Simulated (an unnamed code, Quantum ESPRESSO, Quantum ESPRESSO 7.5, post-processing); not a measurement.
# Mo2CO2 MXene, 1 layer in a field-effect set-up

Wanted: induced charge and band edges of Mo2CO2 MXene, 1 layer beside a charged plate.

Calculated with Quantum ESPRESSO 7.5; plane-wave DFT, PBE, GBRV ultrasoft pseudopotentials (geometry by the unnamed code with PAW datasets; geometry under PBE).

Most raw output is cut from this account.

**1. Starting point**

The cell holds 5 atoms: 2 O, 2 Mo and 1 C. Its edges and angles: a = 3.025 Å, b = 3.025 Å, c = 26.519 Å, α = 90.0°, β = 90.0°, γ = 120.0°. It derives from Mo2CO2. Vacuum lies along c.

As a file:

```cif
data_structure
_symmetry_space_group_name_H-M 'P 1'
_symmetry_Int_Tables_number 1
_cell_length_a 3.0247
_cell_length_b 3.0247
_cell_length_c 26.5190
_cell_angle_alpha 90.000
_cell_angle_beta 90.000
_cell_angle_gamma 120.000
_cell_volume 210.12
loop_
_atom_site_label
_atom_site_type_symbol
_atom_site_fract_x
_atom_site_fract_y
_atom_site_fract_z
_atom_site_occupancy
O1 O 0.33333 0.66667 0.41480 1
Mo2 Mo 0.66667 0.33333 0.45500 1
C3 C 0.00000 0.00000 0.50000 1
Mo4 Mo 0.33333 0.66667 0.54500 1
O5 O 0.66667 0.33333 0.58520 1
```

This run has no spin polarisation, although Mo can carry a moment. A spin-polarised state was not tried and may lie lower.

**2. Relaxation with the unnamed code**

The geometry comes first, from a plane-wave PAW code, so that the later runs on this slab share one structure.

input.yaml

```yaml
crystal:
  lattice:
    - [3.024736, 0.0, 0.0]
    - [-1.512368, 2.6194982157, 0.0]
    - [0.0, 0.0, 26.5190393187]
  atoms:
    - { symbol: O, position: [0.3333333333, 0.6666666667, 0.414796323] }
    - { symbol: Mo, position: [0.6666666667, 0.3333333333, 0.4549953441] }
    - { symbol: C, position: [0.0, 0.0, 0.5] }
    - { symbol: Mo, position: [0.3333333333, 0.6666666667, 0.5450046559] }
    - { symbol: O, position: [0.6666666667, 0.3333333333, 0.585203677] }
kpoints:
  mp_grid: { grid: [12, 12, 1] }
hamiltonian:
  xc: pbe
scf:
  occupations: { method: fermi_dirac, width: 0.05 }
  convergence: { dr2_threshold: 1.0e-08 }
efield:
  axis: 3
  dipole_correction: true
  ramp_position: 0.97
  ramp_width: 0.04
relax:
  f_tol: 0.01
  cell: { fix: [c, alpha, beta] }
output:
  write_potential: true
  write_density: true
  volumetric_format: npy
```

On the command line:

```
$ dft run input.yaml --threads 4 --pin off --max-ram 8192MiB --backend cpu --events-out ev --progress --plain --runs-dir out
```

Elapsed: 17 s, on 4 threads of Arm Neoverse V2, shared host; peak memory 0.54 GiB; 66 s of CPU time.

Relaxation path:

| step | energy less that of the first step (eV) | largest force component (eV/Å) | pressure (GPa) | volume (Å³) |
| --- | --- | --- | --- | --- |
| 1 | 0.0000 | 1.5085 | 2.57 | 210.12 |
| 2 | -0.1830 | 0.6892 | 0.23 | 220.07 |
| 3 | -0.2050 | 0.0704 | -0.17 | 219.58 |
| 4 | -0.2057 | 0.0017 | -0.03 | 219.33 |
| 5* | -0.2161 | 0.0017 | 0.05 | 219.33 |
| 6 | -0.2159 | 0.0157 | 0.01 | 219.61 |
| 7 | -0.2159 | 0.0005 | 0.00 | 219.56 |
| 8* | -0.2162 | 0.0006 | 0.00 | 219.56 |

Relaxation steps marked * repeat the geometry before them on a plane-wave basis chosen anew for their cell, so energy and pressure can jump there.

| cell as run | before | after | change |
| --- | --- | --- | --- |
| a (Å) | 3.025 | 3.092 | +2.2 % |
| b (Å) | 3.025 | 3.092 | +2.2 % |

The atoms that moved most (Å, along periodic axes as changes of fractional coordinates times the final cell, across vacuum about the mean position):

| atom | dx | dy | dz | length |
| --- | --- | --- | --- | --- |
| Mo4 | 0.000 | 0.000 | -0.076 | 0.076 |
| Mo2 | 0.000 | 0.000 | 0.076 | 0.076 |
| O1 | 0.000 | 0.000 | 0.023 | 0.023 |
| O5 | 0.000 | 0.000 | -0.023 | 0.023 |

The relaxed structure:

```cif
data_structure
_symmetry_space_group_name_H-M 'P 1'
_symmetry_Int_Tables_number 1
_cell_length_a 3.0920
_cell_length_b 3.0920
_cell_length_c 26.5190
_cell_angle_alpha 90.000
_cell_angle_beta 90.000
_cell_angle_gamma 120.000
_cell_volume 219.56
loop_
_atom_site_label
_atom_site_type_symbol
_atom_site_fract_x
_atom_site_fract_y
_atom_site_fract_z
_atom_site_occupancy
O1 O 0.33333 0.66667 0.41566 1
Mo2 Mo 0.66667 0.33333 0.45785 1
C3 C 0.00000 0.00000 0.50000 1
Mo4 Mo 0.33333 0.66667 0.54215 1
O5 O 0.66667 0.33333 0.58434 1
```

Read from the output:

```
free energy                     : -11297.3965 eV
energy at zero smearing         : -11297.3883 eV
smearing term TS                : 0.01637 eV
Fermi energy                    : -0.9276 eV
symmetry operations             : 6
work function of the upper face : 6.347 eV
work function of the lower face : 6.347 eV
dipole along the normal         : 2.31e-6 e·Å
```

**3. Ground state: neutral sheet, no gate**

The neutral sheet is the reference for densities and bands.

Level of this step: plane-wave DFT, PBE, GBRV ultrasoft pseudopotentials (Quantum ESPRESSO 7.5).

g0.in

```
&control
  prefix = 'g0'
  outdir = './out'
  pseudo_dir = './pseudo'
  calculation = 'scf'
  tprnfor = .true.
  tefield = .true.
  dipfield = .true.
/
&system
  ibrav = 0
  nat = 5
  ntyp = 3
  ecutwfc = 40
  ecutrho = 200
  occupations = 'smearing'
  smearing = 'fd'
  degauss = 0.004
  edir = 3
  emaxpos = 0.206711
  eopreg = 0.01
  eamp = 0.0
  nbnd = 28
/
&electrons
  conv_thr = 1e-07
  mixing_beta = 0.4
  electron_maxstep = 120
  mixing_mode = 'local-TF'
/
ATOMIC_SPECIES
  O   15.9990  o_pbe_v1.2.uspp.F.UPF
  Mo  95.9500  mo_pbe_v1.uspp.F.UPF
  C   12.0110  c_pbe_v1.2.uspp.F.UPF
CELL_PARAMETERS angstrom
  3.09197531164812 0.00000000000000 -0.00000000000000
  -1.54598765582406 2.67772916776157 -0.00000000000000
  -0.00000000000000 -0.00000000000000 26.51903931870000
ATOMIC_POSITIONS crystal
  O   0.333333333333 0.666666666667 0.415662055325
  Mo  0.666666666667 0.333333333333 0.457851865078
  C   -0.000000000000 -0.000000000000 0.500000000714
  Mo  0.333333333333 0.666666666667 0.542148131529
  O   0.666666666667 0.333333333333 0.584337947354
K_POINTS automatic
  12 12 1 0 0 0
```

On the command line:

```
$ OMP_NUM_THREADS=1 mpirun -n 4 pw.x -nk 4 -in g0.in > g0.out
```

Read from the output:

| Property | Result |
| --- | --- |
| free energy | -4827.4205 eV |
| energy at zero smearing | -4827.4107 eV |
| Fermi energy | -0.9013 eV |
| dipole along the normal | 2.08e-5 e·Å |
| valence top, on the run's zero | -0.5939 eV |
| conduction bottom, on the run's zero | -1.459 eV |

By band count these two levels touch or overlap: there is no gap, and they are no band edges.

The run needed 25 iterations to bring the estimated error under 1e-07 Ry.

**4. Density by pp.x**

The density shows how far the electrons spill into the vacuum.

g0.rho.in

```
&inputpp
  prefix = 'g0'
  outdir = './out'
  filplot = 'g0.rho.dat'
  plot_num = 0
/
```

On the command line:

```
$ OMP_NUM_THREADS=1 mpirun -n 4 pp.x -in g0.rho.in > g0.rho.out
```

Read from the output:

- electrons by integration: 44.00 e

The valence density, planar mean oscillates, so the rows of the table below give means over windows of 1.18 Å about each position, cut where the curve ends. Its maxima inside the range that stand out by 2 % of the span (Å: e/Å³): 11.1: 0.908, 12.3: 1.30, 14.3: 1.30, 15.4: 0.908. Its minima: 11.4: 0.814, 13.2: 0.655, 15.1: 0.814.

Mean over planes. Table of valence density, planar mean by z; means over each step:

z (Å), valence density, planar mean (e/Å³) and a bar:
```
     7.67       0.00 
     8.85       0.00 
    10.03       0.11 ###
    11.21       0.86 #######################
    12.39       1.13 ##############################
    13.57       0.84 ######################
    14.75       1.09 #############################
    15.93       0.47 ############
    17.11       0.01 
    18.29       0.00 
    19.47       0.00
```

Valence density in the ca plane at fractional y = 0.333, with atoms of Mo and O within 0.2 Å of it. It is the smooth field of the valence electrons, not physical close to the nuclei.

Values in e/Å³, 5 rows by 16 columns, each cell a mean:
```
0.0 0.0 0.0 0.0 0.0 0.0 0.3 3.1 1.0 0.3 1.1 1.0 0.0 0.0 0.0 0.0
0.0 0.0 0.0 0.0 0.0 0.0 0.6 3.8 2.2 0.2 3.2 3.3 0.1 0.0 0.0 0.0
0.0 0.0 0.0 0.0 0.0 0.0 0.3 3.1 1.0 0.3 1.1 1.0 0.0 0.0 0.0 0.0
0.0 0.0 0.0 0.0 0.0 0.1 0.3 0.4 0.5 0.7 0.4 0.1 0.0 0.0 0.0 0.0
0.0 0.0 0.0 0.0 0.0 0.1 0.3 0.4 0.5 0.7 0.4 0.1 0.0 0.0 0.0 0.0
```
Columns run along c (16.0 Å, from fractional 0.18 to 0.78 of the cell), rows up along a (3.1 Å). Atoms in or near the plane, at fractional coordinates: Mo at (0.46, 0.67), O at (0.58, 0.67).

**5. Electrostatic potential**

The neutral sheet's potential is written as the reference.

g0.pot.in

```
&inputpp
  prefix = 'g0'
  outdir = './out'
  filplot = 'g0.pot.dat'
  plot_num = 11
/
```

On the command line:

```
$ OMP_NUM_THREADS=1 mpirun -n 4 pp.x -in g0.pot.in > g0.pot.out
```

**6. Bands along a path: neutral sheet, no gate**

The density is frozen and the levels are solved along a path.

g0.bands.in is the input of step 3 with these lines changed:

```diff
@@ -1,7 +1,6 @@
 &control
-  prefix = 'g0'
+  prefix = 'g0.bands'
   outdir = './out'
   pseudo_dir = './pseudo'
-  calculation = 'scf'
-  tprnfor = .true.
+  calculation = 'bands'
   tefield = .true.
@@ -44,3 +43,7 @@
   O   0.666666666667 0.333333333333 0.584337947354
-K_POINTS automatic
-  12 12 1 0 0 0
+K_POINTS crystal_b
+4
+  0.0000000000 0.0000000000 0.0000000000 14
+  0.5000000000 0.0000000000 0.0000000000 14
+  0.3333333333 0.3333333333 0.0000000000 14
+  0.0000000000 0.0000000000 0.0000000000 1
```

On the command line:

```
$ cp -r out/g0.save out/g0.bands.save
$ cp out/g0.xml out/g0.bands.xml
$ OMP_NUM_THREADS=1 mpirun -n 4 pw.x -nk 4 -in g0.bands.in > g0.bands.out
```

Read from the output:

| Quantity | Value |
| --- | --- |
| valence top, on the run's zero | -0.5934 eV |
| conduction bottom, on the run's zero | -1.461 eV |

Band numbers count within the set of bands kept for display. Electronic bands along the path, in eV, zero at the Fermi level; # counts the bands kept:

| point | #8 | #9 | #10 | #11 | #12 | #13 | #14 | #15 |
| --- | --- | --- | --- | --- | --- | --- | --- | --- |
| Γ | -2.30 | -2.30 | -2.22 | -2.22 | -0.56 | 0.32 | 0.32 | 1.90 |
| halfway | -3.66 | -2.80 | -1.92 | -0.64 | 0.44 | 0.79 | 1.28 | 1.81 |
| M | -3.11 | -2.71 | -2.18 | 0.31 | 0.33 | 1.21 | 1.31 | 1.82 |
| halfway | -3.96 | -3.07 | -1.46 | 0.08 | 0.09 | 1.32 | 1.44 | 1.99 |
| K | -3.96 | -3.96 | -0.58 | -0.45 | -0.45 | 1.50 | 1.50 | 2.12 |
| halfway | -3.73 | -2.95 | -1.56 | -0.80 | 0.67 | 1.07 | 1.36 | 1.74 |
| Γ | -2.30 | -2.30 | -2.22 | -2.22 | -0.56 | 0.32 | 0.32 | 1.90 |

By band count these two levels touch or overlap: there is no gap, and they are no band edges.

**7. SCF with pw.x: charge -0.0158 e against a gate**

gate = .true. adds a charged plate at zgate that balances tot_charge; a barrier (block_1 to block_2, block_height) keeps the electrons off it, and dipfield leaves the far side free of field. Negative tot_charge adds electrons. The total energies that the log prints beside a gate are not used here.

g1.in is the input of step 3 with these lines changed:

```diff
@@ -1,3 +1,3 @@
 &control
-  prefix = 'g0'
+  prefix = 'g1'
   outdir = './out'
@@ -8,2 +8,3 @@
   dipfield = .true.
+  gate = .true.
 /
@@ -22,2 +23,8 @@
   eamp = 0.0
+  zgate = 0.218711
+  block = .true.
+  block_1 = 0.143293
+  block_2 = 0.294128
+  block_height = 2.0
+  tot_charge = -0.0158
   nbnd = 28
@@ -29,2 +36,3 @@
   mixing_mode = 'local-TF'
+  startingpot = 'file'
 /
```

On the command line:

```
$ cp -r out/g0.save out/g1.save
$ OMP_NUM_THREADS=1 mpirun -n 4 pw.x -nk 4 -in g1.in > g1.out
```

Numbers from this step:

* Fermi energy: -0.7311 eV

The run needed 18 iterations to bring the estimated error under 1e-07 Ry.

**8. Density by pp.x**

g1.rho.in

```
&inputpp
  prefix = 'g1'
  outdir = './out'
  filplot = 'g1.rho.dat'
  plot_num = 0
/
```

On the command line:

```
$ OMP_NUM_THREADS=1 mpirun -n 4 pp.x -in g1.rho.in > g1.rho.out
```

Numbers from this step:

| Quantity | Value |
| --- | --- |
| electrons by integration | 44.02 e |

The density integrates to 44.016 electrons, as the 44.02 of the input ask.

**9. Potential by pp.x**

The potential should show the barrier, the kink at the plate, the step of the dipole correction and a flat far side.

g1.pot.in

```
&inputpp
  prefix = 'g1'
  outdir = './out'
  filplot = 'g1.pot.dat'
  plot_num = 11
/
```

On the command line:

```
$ OMP_NUM_THREADS=1 mpirun -n 4 pp.x -in g1.pot.in > g1.pot.out
```

Electrostatic potential energy of an electron, with the sawtooth; zero at the Fermi level. Potential energy, planar mean against z:

z (Å), potential energy, planar mean (eV) and a bar from the least value:
```
        0        6.4 #################
        1        6.4 #################
        2        6.4 #################
        3        6.4 #################
        4       26.9 ###########################
        5       33.6 ##############################
        6       32.0 #############################
        7       32.3 #############################
        8        5.5 ################
        9        5.8 #################
       10        5.5 ################
       11       -8.1 ##########
       12      -28.5 
       13      -11.7 ########
       14      -21.4 ###
       15      -12.3 ########
       16        2.0 ###############
       17        6.2 #################
       18        6.4 #################
       19        6.4 #################
       20        6.4 #################
       21        6.4 #################
       22        6.4 #################
       23        6.4 #################
       24        6.4 #################
       25        6.4 #################
       26        6.4 #################
```

**10. Induced charge**

The planar mean oscillates, so the rows of the table below give means over windows of 0.88 Å about each position, cut where the curve ends. Its maxima inside the range that stand out by 2 % of the span (Å: e/Å³): 10.37: 0.00130, 11.20: 7.5e-4, 12.14: 3.8e-4, 12.96: 1.2e-4, 14.38: 1.1e-4, 15.20: -7.3e-7. Its minima: 10.96: 5.8e-4, 11.79: -8.9e-5, 12.49: -7.0e-5, 14.03: -6.7e-5, 14.73: -4.7e-5, 15.56: -3.3e-5.

Table of planar mean by z; means over each step:

| z (Å) | planar mean (e/Å³) |
| --- | --- |
| 5.72 | -4.8e-8 |
| 6.60 | -6.1e-7 |
| 7.48 | -3.9e-6 |
| 8.36 | 1.7e-5 |
| 9.24 | 2.1e-4 |
| 10.12 | 9.8e-4 |
| 11.00 | 7.4e-4 |
| 11.88 | 1.6e-4 |
| 12.76 | 6.6e-5 |
| 13.64 | -1.2e-5 |
| 14.52 | 1.5e-5 |
| 15.40 | -1.6e-5 |
| 16.28 | 6.7e-6 |
| 17.16 | 2.4e-6 |
| 18.04 | 2.0e-7 |
| 18.92 | 2.2e-8 |

The running integral, electrons below z by z:

| z (Å) | running integral, electrons below z (e/Å²) |
| --- | --- |
| 6 | -3.5e-8 |
| 7 | -6.1e-7 |
| 8 | -4.3e-6 |
| 9 | 3.3e-5 |
| 10 | 4.6e-4 |
| 11 | 0.00146 |
| 12 | 0.00178 |
| 13 | 0.00190 |
| 14 | 0.00190 |
| 15 | 0.00191 |
| 16 | 0.00190 |
| 17 | 0.00191 |
| 18 | 0.00191 |
| 19 | 0.00191 |
| 20 | 0.00191 |
| 21 | 0.00191 |
| 22 | 0.00191 |
| 23 | 0.00191 |
| 24 | 0.00191 |
| 25 | 0.00191 |
| 26 | 0.00191 |

**11. Self-consistent run: charge -0.0475 e against a gate**

g2.in is the input of step 7 with these lines changed:

```diff
@@ -1,3 +1,3 @@
 &control
-  prefix = 'g1'
+  prefix = 'g2'
   outdir = './out'
@@ -28,3 +28,3 @@
   block_height = 2.0
-  tot_charge = -0.0158
+  tot_charge = -0.0475
   nbnd = 28
```

On the command line:

```
$ cp -r out/g1.save out/g2.save
$ OMP_NUM_THREADS=1 mpirun -n 4 pw.x -nk 4 -in g2.in > g2.out
```

Numbers from this step:

* Fermi energy: -0.4046 eV

**12. Valence density**

g2.rho.in

```
&inputpp
  prefix = 'g2'
  outdir = './out'
  filplot = 'g2.rho.dat'
  plot_num = 0
/
```

On the command line:

```
$ OMP_NUM_THREADS=1 mpirun -n 4 pp.x -in g2.rho.in > g2.rho.out
```

Read from the output:

- electrons by integration: 44.05 e

**13. Potential by pp.x**

plot_num = 11 writes the bare and Hartree potential. It leaves out exchange and correlation, which fade slowly, so it flattens close to the surface.

g2.pot.in

```
&inputpp
  prefix = 'g2'
  outdir = './out'
  filplot = 'g2.pot.dat'
  plot_num = 11
/
```

On the command line:

```
$ OMP_NUM_THREADS=1 mpirun -n 4 pp.x -in g2.pot.in > g2.pot.out
```

**14. Bands along a path: charge -0.0475 e against a gate**

g2.bands.in is the input of step 6 with these lines changed:

```diff
@@ -1,3 +1,3 @@
 &control
-  prefix = 'g0.bands'
+  prefix = 'g2.bands'
   outdir = './out'
@@ -7,2 +7,3 @@
   dipfield = .true.
+  gate = .true.
 /
@@ -21,2 +22,8 @@
   eamp = 0.0
+  zgate = 0.218711
+  block = .true.
+  block_1 = 0.143293
+  block_2 = 0.294128
+  block_height = 2.0
+  tot_charge = -0.0475
   nbnd = 28
```

On the command line:

```
$ cp -r out/g2.save out/g2.bands.save
$ cp out/g2.xml out/g2.bands.xml
$ OMP_NUM_THREADS=1 mpirun -n 4 pw.x -nk 4 -in g2.bands.in > g2.bands.out
```

Read from the output:

| Item | Value |
| --- | --- |
| valence top, on the run's zero | -0.1100 eV |
| conduction bottom, on the run's zero | -1.008 eV |

Band numbers count within the set of bands kept for display. The electronic bands at the labelled points (eV, zero at the Fermi level; # counts the bands kept):

| point | #8 | #9 | #10 | #11 | #12 | #13 | #14 | #15 |
| --- | --- | --- | --- | --- | --- | --- | --- | --- |
| Γ | -2.32 | -2.32 | -2.28 | -2.28 | -0.60 | 0.30 | 0.30 | 1.86 |
| halfway | -3.71 | -2.86 | -1.98 | -0.66 | 0.40 | 0.76 | 1.26 | 1.77 |
| M | -3.16 | -2.80 | -2.25 | 0.29 | 0.30 | 1.20 | 1.29 | 1.80 |
| halfway | -4.03 | -3.15 | -1.51 | 0.05 | 0.07 | 1.30 | 1.42 | 1.96 |
| K | -4.05 | -4.00 | -0.60 | -0.48 | -0.48 | 1.46 | 1.48 | 2.10 |
| halfway | -3.80 | -3.02 | -1.59 | -0.86 | 0.64 | 1.04 | 1.33 | 1.71 |
| Γ | -2.32 | -2.32 | -2.28 | -2.28 | -0.60 | 0.30 | 0.30 | 1.86 |

By band count these two levels touch or overlap: there is no gap, and they are no band edges.

**15. Induced charge**

The planar mean oscillates, so the rows of the table below give means over windows of 0.5 Å about each position, cut where the curve ends. Its maxima inside the range that stand out by 2 % of the span (Å: e/Å³): 10.37: 0.00384, 11.20: 0.00223, 12.14: 0.00121, 12.85: 3.2e-4, 14.38: 3.8e-4, 15.20: -3.1e-6. Its minima: 10.96: 0.00171, 11.79: -2.7e-4, 12.49: -2.0e-4, 13.91: -2.1e-4, 14.73: -1.3e-4, 15.56: -8.6e-5.

The planar mean by z; means over each step:

| z (Å) | planar mean (e/Å³) |
| --- | --- |
| 6.5 | -3.8e-7 |
| 7.0 | -1.4e-6 |
| 7.5 | -1.9e-6 |
| 8.0 | 2.0e-5 |
| 8.5 | 1.1e-4 |
| 9.0 | 3.8e-4 |
| 9.5 | 0.00111 |
| 10.0 | 0.00268 |
| 10.5 | 0.00340 |
| 11.0 | 0.00198 |
| 11.5 | 9.3e-4 |
| 12.0 | 5.5e-4 |
| 12.5 | 1.3e-4 |
| 13.0 | 2.9e-4 |
| 13.5 | -1.9e-5 |
| 14.0 | -1.2e-4 |
| 14.5 | 1.6e-4 |
| 15.0 | -5.2e-5 |
| 15.5 | -5.8e-5 |
| 16.0 | -2.1e-5 |
| 16.5 | 5.3e-7 |
| 17.0 | 7.9e-7 |
| 17.5 | 2.1e-7 |

Table of running integral, electrons below z by z:

| z (Å) | running integral, electrons below z (e/Å²) |
| --- | --- |
| 7 | -5.8e-7 |
| 8 | 1.5e-6 |
| 9 | 1.5e-4 |
| 10 | 0.00152 |
| 11 | 0.00444 |
| 12 | 0.00538 |
| 13 | 0.00574 |
| 14 | 0.00572 |
| 15 | 0.00578 |
| 16 | 0.00574 |
| 17 | 0.00574 |
| 18 | 0.00574 |
| 19 | 0.00574 |
| 20 | 0.00574 |
| 21 | 0.00574 |
| 22 | 0.00574 |
| 23 | 0.00574 |
| 24 | 0.00574 |
| 25 | 0.00574 |
| 26 | 0.00574 |

**16. Self-consistent run: charge -0.0951 e against a gate**

g3.in is the input of step 11 with these lines changed:

```diff
@@ -1,3 +1,3 @@
 &control
-  prefix = 'g2'
+  prefix = 'g3'
   outdir = './out'
@@ -28,3 +28,3 @@
   block_height = 2.0
-  tot_charge = -0.0475
+  tot_charge = -0.0951
   nbnd = 28
```

On the command line:

```
$ cp -r out/g2.save out/g3.save
$ OMP_NUM_THREADS=1 mpirun -n 4 pw.x -nk 4 -in g3.in > g3.out
```

Numbers from this step:

| Quantity | Value |
| --- | --- |
| Fermi energy | 0.0827 eV |

**17. Valence density**

g3.rho.in

```
&inputpp
  prefix = 'g3'
  outdir = './out'
  filplot = 'g3.rho.dat'
  plot_num = 0
/
```

On the command line:

```
$ OMP_NUM_THREADS=1 mpirun -n 4 pp.x -in g3.rho.in > g3.rho.out
```

Read from the output:

| Property | Result |
| --- | --- |
| electrons by integration | 44.10 e |

(Part 1 of 2 ends here.)

[Logs are printed without paths, hosts, clocks, repeated set-up lines and the standing remarks that a program may print on its own settings, such as how far it seeks lower states.]

[Hosts, paths, dates, database ids (printed as entryN), source tags and the programs' standing remarks are cut or masked in the printed files.]

[Maps of the electrostatic potential energy from the unnamed code leave out the sawtooth potential of an applied field or a dipole correction, so their vacuum need not be flat; planar profiles and work functions include it.]
